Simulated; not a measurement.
## Os on Al(111), three quarters in the top layer, both faces: core shifts and d bands

Aim: core-level shifts, shell centres and work function of Os on Al(111), three quarters in the top layer, both faces. Spin–orbit coupling is left out of the bands throughout.

Calculated with an electronic-structure code; DFT, PBE, plane-wave PAW, default files, scalar-relativistic, in the first sound run; inputs show where later runs differ.

## Step 1: The structure

The cell holds 5 atoms: 5 Al. Cell: a = 2.857 Å, b = 2.857 Å, c = 23.330 Å, α = 90.0°, β = 90.0°, γ = 60.0°. It derives from Al. Vacuum lies along c.

Coordinates:

```cif
data_structure
_symmetry_space_group_name_H-M 'P 1'
_symmetry_Int_Tables_number 1
_cell_length_a 2.8567
_cell_length_b 2.8567
_cell_length_c 23.3300
_cell_angle_alpha 90.000
_cell_angle_beta 90.000
_cell_angle_gamma 60.000
_cell_volume 164.88
loop_
_atom_site_label
_atom_site_type_symbol
_atom_site_fract_x
_atom_site_fract_y
_atom_site_fract_z
_atom_site_occupancy
Al1 Al 0.00000 0.00000 0.69996 1
Al2 Al 0.66667 0.66667 0.59998 1
Al3 Al 0.33333 0.33333 0.50000 1
Al4 Al 0.00000 0.00000 0.40002 1
Al5 Al 0.66667 0.66667 0.30004 1
```

## Step 2: The clean face

The clean face is the reference for what the added atoms change.

Contents of input.yaml:

```yaml
crystal:
  lattice:
    - [2.856711396, 0.0, 0.0]
    - [1.428355698, 2.4739846402, 0.0]
    - [0.0, 0.0, 23.3299803501]
  atoms:
    - { symbol: Al, position: [0.0, 0.0, 0.699956884] }
    - { symbol: Al, position: [0.666666667, 0.666666667, 0.599978442] }
    - { symbol: Al, position: [0.333333333, 0.333333333, 0.5] }
    - { symbol: Al, position: [0.0, 0.0, 0.400021558] }
    - { symbol: Al, position: [0.666666667, 0.666666667, 0.300043116] }
kpoints:
  mp_grid: { grid: [18, 18, 1] }
scf:
  occupations: { method: fermi_dirac, width: 0.05 }
  n_extra_bands: 12
hamiltonian:
  xc: pbe
  pseudopotentials: { kind: paw }
output:
  forces: true
  write_potential: true
  volumetric_format: []
  dos:
    projected: true
    de: 0.05
    e_range: [-30, 12]
    method: { smearing: { sigma: 0.1, scheme: gaussian } }
relax:
  f_tol: 0.03
  max_steps: 50
  constraints: [{ sites: [2] }]
```

On the command line:

```bash
> dft run input.yaml --threads 4 --pin off --max-ram 14336MiB --backend cpu --events-out ev --progress --plain --runs-dir out
```

Numbers of over 12 decimals in the logs are rounded to 6 here.

The program printed:

```text
scf.n_extra_bands = 12 over 8 filled bands (N_el = 15.0): the run solves 20 bands
Engine: dft, aarch64-unknown-linux-gnu
Pseudopotentials: kind: paw
Pseudopotential: Al, paw, valence charge 3, recommended cutoff 420 eV (normal), Al.paw
Functional definition: PBE
  parameter kappa = 0.804
  parameter beta = 0.066725
  exchange = pbe_x(kappa = kappa, mu = beta*pi^2/3)
  correlation = pbe_c(beta = beta)
Crystal: 5 atoms, lattice volume = 164.884 Å³
Basis set: ecut = 420 eV, 3233 PW (Γ), exchange–correlation on 40×40×320 points (8 copies of the dense FFT grid, shifted against one another)
Bands: 20, of which v1, the nominal top of the filled ones, is band 8 counted from 1 (7 counted from 0)
Symmetry: 12 space group operations
Space group: P-3m1 (ITA 164), of the structure as read, at distance tolerance 5.5e-5 Å
k-points: 37 of 324
Non-local potential: Al, projectors of the file, l = 0: 2, l = 1: 2, l = 2: 1
PAW form: soft (Blöchl's): semilocal exchange-correlation on the pseudo side does not see the compensation charge
PAW one-centre angular grid: Al, 110 points (default); XC on 64 Gauss nodes
Initial density: superposition of atomic densities (neutral atoms: chi_scale 0, normalization atom), corrected by the library's trained network
Initial wavefunctions: pseudopotential atomic-orbital guess
Functional: x = pbe(κ = 0.804, μ = 0.219515), c = pbe(β = 0.066725)
SCF iter   1: F=—  HF=-2686.782543 eV  |F-HF|=—  |Δ(HF+E_count)|=         —  Δρ=1.13e-3  dr2=3.08e-2  ethr=1.77e-3  ⟨swp⟩=9.0  Hψ=5805  notcnv=0  defer=50
preconditioner: auto → LDOS  [metal: Δε(μ)=0.101 eV  Ē_g=8.796 eV  σ=0.050 eV  W_gap=0.46  n_scr=12 (ndim 8)  ℏωp=11.2 eV  f_vac=0.394  D(μ)=1.96/eV (n_scr^D=10)  β→1.0]
SCF iter   2: F=—  HF=-2686.781773 eV  |F-HF|=—  |Δ(HF+E_count)|=   7.70e-4  Δρ=3.54e-4  dr2=6.88e-4  ethr=2.06e-4  ⟨swp⟩=2.2  Hψ=1198  notcnv=0  defer=167
SCF iter   3: F=—  HF=-2686.781864 eV  |F-HF|=—  |Δ(HF+E_count)|=   9.03e-5  Δρ=9.24e-5  dr2=1.09e-4  ethr=4.59e-6  ⟨swp⟩=2.5  Hψ=936  notcnv=0  defer=167
iter 4 did not close the SCF: its close was put off for the readings that it lacked (scf_convergence_deferred on its scf_iter line)
SCF iter   4: F=-2686.781855 eV  HF=-2686.781861 eV  |F-HF|=5.93e-6  |Δ(HF+E_count)|=   3.13e-6  Δρ=1.86e-5  dr2=6.99e-6  ethr=7.24e-7  ⟨swp⟩=1.7  Hψ=710  notcnv=0  defer=167
iter 5 did not close the SCF: its close was put off for the readings that it lacked (scf_convergence_deferred on its scf_iter line)
SCF iter   5: F=-2686.781861 eV  HF=-2686.781861 eV  |F-HF|=4.93e-8  |Δ(HF+E_count)|=   3.03e-7  Δρ=3.61e-6  dr2=1.86e-8  ethr=4.66e-8  ⟨swp⟩=1.6  Hψ=638  notcnv=0  defer=167
SCF iter   6: F=-2686.781861 eV  HF=-2686.781861 eV  |F-HF|=6.73e-10  |Δ(HF+E_count)|=   5.61e-8  Δρ=9.08e-7  dr2=2.22e-9  ethr=1.24e-10  ⟨swp⟩=12.2  Hψ=5362  notcnv=0
SCF 1 converged in 6 iterations: F = -2686.781861 eV  dr2 = 2.22e-9
  greatest PAW one-centre occupation: 0.463 electrons in one spin orbital (limit 2), on the Al atom at site 4 (counted from 0), in its partial waves of l = 0
relax step   1: F+E_penalty+E_count = -2686.78186102 eV  Δ(F+E_penalty+E_count) = +0.000e0 eV  max|allowed force component| = 1.038e-1 eV/Å  Δτ_max = 0.0000 Å  (6 SCF iters, dr2 threshold 2.25e-5 eV, accepted)
Initial density: handed on by an earlier stage of this run
Initial wavefunctions: those handed on with the density
iter 1 solved again at ethr=6.50e-5 eV; its pass at ethr=3.10e-3 eV (dr2=9.75e-3 eV) is discarded
SCF iter   1: F=—  HF=-2686.786592 eV  |F-HF|=—  |Δ(HF+E_count)|=         —  Δρ=9.73e-4  dr2=9.27e-3  ethr=6.50e-5  ⟨swp⟩=2.3  Hψ=3084  notcnv=0  defer=176
preconditioner: auto → LDOS  [metal: Δε(μ)=0.077 eV  Ē_g=8.743 eV  σ=0.050 eV  W_gap=0.36  n_scr=12 (ndim 8)  ℏωp=11.2 eV  f_vac=0.391  D(μ)=2.03/eV (n_scr^D=10)  β→1.0]
SCF iter   2: F=—  HF=-2686.784945 eV  |F-HF|=—  |Δ(HF+E_count)|=   1.65e-3  Δρ=6.49e-4  dr2=2.39e-3  ethr=6.18e-5  ⟨swp⟩=2.5  Hψ=977  notcnv=0  defer=176
SCF iter   3: F=—  HF=-2686.784662 eV  |F-HF|=—  |Δ(HF+E_count)|=   2.83e-4  Δρ=1.05e-4  dr2=5.38e-5  ethr=1.59e-5  ⟨swp⟩=2.4  Hψ=829  notcnv=0  defer=176
SCF iter   4: F=—  HF=-2686.784674 eV  |F-HF|=—  |Δ(HF+E_count)|=   1.25e-5  Δρ=1.44e-5  dr2=5.95e-7  ethr=3.59e-7  ⟨swp⟩=2.3  Hψ=929  notcnv=0  defer=176
SCF iter   5: F=-2686.784675 eV  HF=-2686.784675 eV  |F-HF|=5.55e-9  |Δ(HF+E_count)|=   3.65e-7  Δρ=2.23e-6  dr2=1.22e-8  ethr=6.67e-10  ⟨swp⟩=15.2  Hψ=5156  notcnv=0
SCF 2 converged in 5 iterations: F = -2686.784675 eV  dr2 = 1.22e-8
relax step   2: F+E_penalty+E_count = -2686.78467468 eV  Δ(F+E_penalty+E_count) = -2.814e-3 eV  max|allowed force component| = 3.552e-2 eV/Å  Δτ_max = 0.0368 Å  (5 SCF iters, accepted)
SCF iter   1: F=—  HF=-2686.785099 eV  |F-HF|=—  |Δ(HF+E_count)|=         —  Δρ=2.43e-4  dr2=6.15e-4  ethr=3.50e-5  ⟨swp⟩=2.2  Hψ=1850  notcnv=0  defer=182
preconditioner: auto → LDOS  [metal: Δε(μ)=0.091 eV  Ē_g=8.754 eV  σ=0.050 eV  W_gap=0.42  n_scr=12 (ndim 8)  ℏωp=11.2 eV  f_vac=0.393  D(μ)=2.03/eV (n_scr^D=10)  β→1.0]
SCF iter   2: F=—  HF=-2686.784980 eV  |F-HF|=—  |Δ(HF+E_count)|=   1.19e-4  Δρ=1.64e-4  dr2=1.50e-4  ethr=4.10e-6  ⟨swp⟩=2.2  Hψ=1210  notcnv=0  defer=184
SCF iter   3: F=—  HF=-2686.784967 eV  |F-HF|=—  |Δ(HF+E_count)|=   1.35e-5  Δρ=2.50e-5  dr2=3.12e-6  ethr=9.97e-7  ⟨swp⟩=2.3  Hψ=772  notcnv=0  defer=184
SCF iter   4: F=—  HF=-2686.784994 eV  |F-HF|=—  |Δ(HF+E_count)|=   2.72e-5  Δρ=4.14e-6  dr2=6.00e-8  ethr=6.67e-10  ⟨swp⟩=12.6  Hψ=5205  notcnv=0
SCF iter   5: F=-2686.784994 eV  HF=-2686.784994 eV  |F-HF|=3.68e-9  |Δ(HF+E_count)|=   8.06e-9  Δρ=9.80e-7  dr2=5.52e-9  ethr=4.00e-10  ⟨swp⟩=7.1  Hψ=3456  notcnv=0
SCF 3 converged in 5 iterations: F = -2686.784994 eV  dr2 = 5.52e-9
relax step   3: F+E_penalty+E_count = -2686.78499378 eV  Δ(F+E_penalty+E_count) = -3.191e-4 eV  max|allowed force component| = 1.662e-3 eV/Å  Δτ_max = 0.0085 Å  (5 SCF iters, accepted)
NSCF: frozen V_eff on 37 k-points
the band table was solved once a step of the walk had ended and its energy, with any forces and stress, was formed, with the checks that follow a solve (5536 applications of the Hamiltonian). They found nothing against the state; the energy, forces and stress were not computed again (output.eigenvalues in the input reference)
WARN: The output density's exchange-correlation potential varies sharply where the density is thin. Do not read a vacuum level from v_tot or v_xc, or from such a field of the output density. On a cell that repeats whose density bears no net charge and no dipole along the vacuum's axis use v_es (v_loc + v_h of the components); under efield.dipole_correction with no amplitude use v_es + v_field, which holds any externa [...]
SCF converged after 5 iterations
Free energy (F): -2686.784994 eV
Harris-Foulkes:  -2686.784994 eV  (|F-HF|=3.68e-9)
Internal energy: -2686.767708 eV  (E = F + TS)
E sigma→0 (E₀):  -2686.776351 eV
Entropy (-TS):   -0.017286 eV (-3.457 meV/atom)
Fermi energy:    1.976207 eV
--- Per-component energies (eV) ---
  E_band       = -33.135915
  E_kinetic    = 109.890375
  E_local      = -2751.391105  (includes V_loc(G=0)·N_el)
  E_nonlocal   = 52.072753
  E_hartree    = 1358.105579
  E_xc         = -196.404515
  E_vxc        = -141.729358  (∫ρ·V_xc dr)
  E_paw        = -2336.526413  (= ΣΔE_a)
  E_vpaw       = -18.187043  (= ΣTr[D̂ρ^β])
  E_aug_tail   = -0.000011  (compensation charges beyond the density's cutoff)
  E_ewald      = 1077.485629
  E_smearing   = -0.017286  (= −TS)
  E_closure    = -0.000000  (closes the sum)
  Σ components = -2686.784994   (vs F -2686.784994, Δ=0.00e0)
--- Forces (eV/Å), atoms counted from 1 ---
  atom   1  Al     0.00000000     0.00000000     0.00166207
  atom   2  Al     0.00000000     0.00000000    -0.00155882
  atom   3  Al    -0.00000000     0.00000000     0.00000000
  atom   4  Al     0.00000000    -0.00000000     0.00155882
  atom   5  Al     0.00000000    -0.00000000    -0.00166207
  max |Σ_I F_I| component: 1.39e-17 eV/Å
--- Band table (eV; the first three rows and the last of 37) ---
  k-point 0: bands = [... 4 lower, -3.6614, -1.6090, 0.8014, 3.1397, 4.9602, 6.0615, 6.2812, 8.2580, ... 8 higher]
  k-point 1: bands = [... 4 lower, -3.5881, -1.5392, 0.8711, 3.2085, 5.0311, 6.1336, 6.3528, 8.3246, ... 8 higher]
  k-point 2: bands = [... 4 lower, -3.3688, -1.3297, 1.0795, 3.4129, 5.2411, 6.3476, 6.5645, 8.4969, ... 8 higher]
  k-point 36: bands = [... 4 lower, -0.3503, -0.3503, 0.4568, 0.4568, 0.9574, 1.7065, 2.6684, 2.6684, ... 8 higher]
--- Relaxed structure (3 steps of the walk, 3 accepted, 0 SCFs on fresh bases) ---
  F+E_penalty+E_count = -2686.78499378 eV   max|allowed force component| = 1.662e-3 eV/Å
  atoms:
    - { symbol: Al, position: [0, -1.1102230256591337e-18, 0.701173] }
    - { symbol: Al, position: [0.666667, 0.666667, 0.599752] }
    - { symbol: Al, position: [0.333333, 0.333333, 0.500000] }
    - { symbol: Al, position: [-9.053304998744321e-19, -1.110223025659132e-18, 0.400248] }
    - { symbol: Al, position: [0.666667, 0.666667, 0.298827] }
```

It took 5.7 s on 4 threads of Arm Neoverse V1, shared host; peak memory 0.47 GiB; 20 s of CPU time.

The steps of the relaxation:

```tsv
step	energy less that of the first step (eV)	largest force component (eV/Å)
1	0.0000	0.1038
2	-0.0028	0.0355
3	-0.0031	0.0017
```

The run keeps the 12 symmetry operations that it works with, so distortions that break them were not tested.

The atoms that moved most (Å):

```tsv
atom	dx	dy	dz	length
Al1	0.000	0.000	0.028	0.028
Al5	0.000	0.000	-0.028	0.028
Al4	0.000	0.000	0.005	0.005
Al2	0.000	0.000	-0.005	0.005
```

The relaxed structure:

```xyz
5
Lattice="2.8567 0.0000 0.0000 1.4284 2.4740 0.0000 0.0000 0.0000 23.3300" Properties=species:S:1:pos:R:3
Al    0.0000    0.0000   16.3584
Al    2.8567    1.6493   13.9922
Al    1.4284    0.8247   11.6650
Al    0.0000    0.0000    9.3378
Al    2.8567    1.6493    6.9716
```

This step gave:

- free energy: -2686.7850 eV
- energy at zero smearing: -2686.7764 eV
- smearing term TS: 0.01729 eV
- Fermi energy: 1.976 eV
- symmetry operations: 12
- zero of energy: Fermi level
- share of occupied states in no projected shell: 0.0157 of the occupied states in the window
- DOS at the Fermi level: 2.090 states/eV/cell
- work function, upper face: 4.090 eV
- work function, lower face: 4.090 eV

The DOS has structure finer than the step of the table below, so its rows give means over 0.5 eV, whole bins alone (the curve runs from -12.5 to 5.78 eV). Peaks (eV: height): total 2.27: 4.01, 2.88: 3.63, 3.38: 3.94, 4.08: 3.56, 4.47: 4.13, 5.08: 4.01, 5.47: 3.84; Al 3p -2.23: 2.50, 2.27: 2.60, 2.88: 2.36, 3.38: 2.51, 4.08: 2.27, 4.47: 2.21, 5.47: 2.24; Al 3s -5.53: 0.860, -0.93: 0.988, -0.33: 0.902, 0.68: 0.792, 1.38: 0.878, 2.27: 1.01, 3.38: 0.821.

The DOS by E, zero at the Fermi level; means over each step; values in states/eV/cell:

```tsv
E (eV)	total	Al 3p	Al 3s
-11.5	0	0	0
-11.0	0.0642	0.0121	0.0521
-10.5	0.308	0.109	0.199
-10.0	0.531	0.254	0.277
-9.5	0.612	0.346	0.266
-9.0	0.748	0.442	0.304
-8.5	0.833	0.513	0.318
-8.0	1.03	0.667	0.359
-7.5	1.10	0.698	0.395
-7.0	1.18	0.758	0.417
-6.5	1.32	0.873	0.443
-6.0	1.12	0.740	0.375
-5.5	1.70	1.07	0.622
-5.0	1.39	0.864	0.514
-4.5	1.60	1.04	0.539
-4.0	1.54	1.02	0.498
-3.5	1.92	1.34	0.554
-3.0	2.01	1.46	0.517
-2.5	1.87	1.45	0.392
-2.0	1.71	1.25	0.434
-1.5	1.79	1.27	0.476
-1.0	2.34	1.50	0.759
-0.5	2.07	1.33	0.656
0.0	2.25	1.56	0.582
0.5	2.27	1.48	0.659
1.0	1.98	1.28	0.561
1.5	2.77	1.75	0.803
2.0	2.76	1.83	0.668
2.5	1.94	1.24	0.502
3.0	2.83	1.76	0.644
3.5	3.26	2.02	0.703
4.0	2.67	1.62	0.482
4.5	3.70	1.97	0.573
5.0	3.40	1.80	0.498
5.5	3.59	1.93	0.466
```

The planar mean, electrostatic potential oscillates, so the rows of the table below give means over windows of 2.33 Å about each position, cut where the curve ends. Its maxima inside the range that stand out by 2 % of the span (Å: eV): 8.2: -0.320, 10.5: -0.504, 12.8: -0.504, 15.2: -0.320. Its minima: 7.0: -7.28, 9.3: -7.41, 11.7: -7.38, 14.0: -7.41, 16.3: -7.28.

From the Fermi level. The planar mean, electrostatic potential by z; means over each step:

z (Å), planar mean, electrostatic potential (eV) and a bar from the least value:
```
     1.17       4.09 ##############################
     3.50       4.06 ##############################
     5.83      -0.63 ##############
     8.16      -4.47 #
    10.48      -4.63 
    12.82      -4.63 
    15.14      -4.47 #
    17.48      -0.78 #############
    19.80       4.06 ##############################
    22.13       4.09 ##############################
```

The spectra weight each projected shell by its atomic cross section (Dirac–Hartree–Slater) and angular factor, for unpolarised light with the analyser at 90° from the beam. Broadening, on top of any smearing of the DOS itself: a Gaussian of 0.1 eV and a Lorentzian of 0.2 eV plus 0.03 times the binding energy (full widths), Fermi edge at 300 K. Each atom is damped by exp[−depth/(λ cos θ)], θ = 30° from the normal, λ from the universal curve. Curves are cut 10 eV under the photon energy, above any shell that the free atom's threshold puts out of reach, or at the lower edge of the window: 11.2 eV at 21.2 eV, 12.6 eV at 40.8 eV, 12.6 eV at 1253.6 eV, 12.6 eV at 1486.7 eV and 12.6 eV at 8047.8 eV. Dipole terms alone, which is rough above 3 keV; no background, satellites or final-state effects.

Share of each shell in the spectrum's area (%), by photon energy:

```tsv
shell	21.2 eV	40.8 eV	1253.6 eV	1486.7 eV	8047.8 eV
Al 3s	63.4	47.2	81.5	83.9	96.7
Al 3p	36.6	52.8	18.5	16.1	3.3
```

Cross sections used, in Mb an electron:

```tsv
shell	21.2 eV	40.8 eV	1253.6 eV	1486.7 eV	8047.8 eV
Al 3s	0.15	0.15	5.1e-4	3.5e-4	4.3e-6
Al 3p	0.070	0.10	6.9e-5	4.0e-5	1.0e-7
```

At the Fermi level the DOS is 2.09 states/eV a cell, and on the broadened curves Al 3p holds 69 % of the total there.

(Continued in part 2 of 4.)

[Logs are printed without paths, hosts, clocks, repeated set-up lines and the standing remarks that a program may print on its own settings, such as how far it seeks lower states.]

[Hosts, paths, dates, database ids (printed as entryN), source tags and the programs' standing remarks are cut or masked in the printed files.]

[Maps of the electrostatic potential energy from the program leave out the sawtooth potential of an applied field or a dipole correction, so their vacuum need not be flat; work functions include it.]
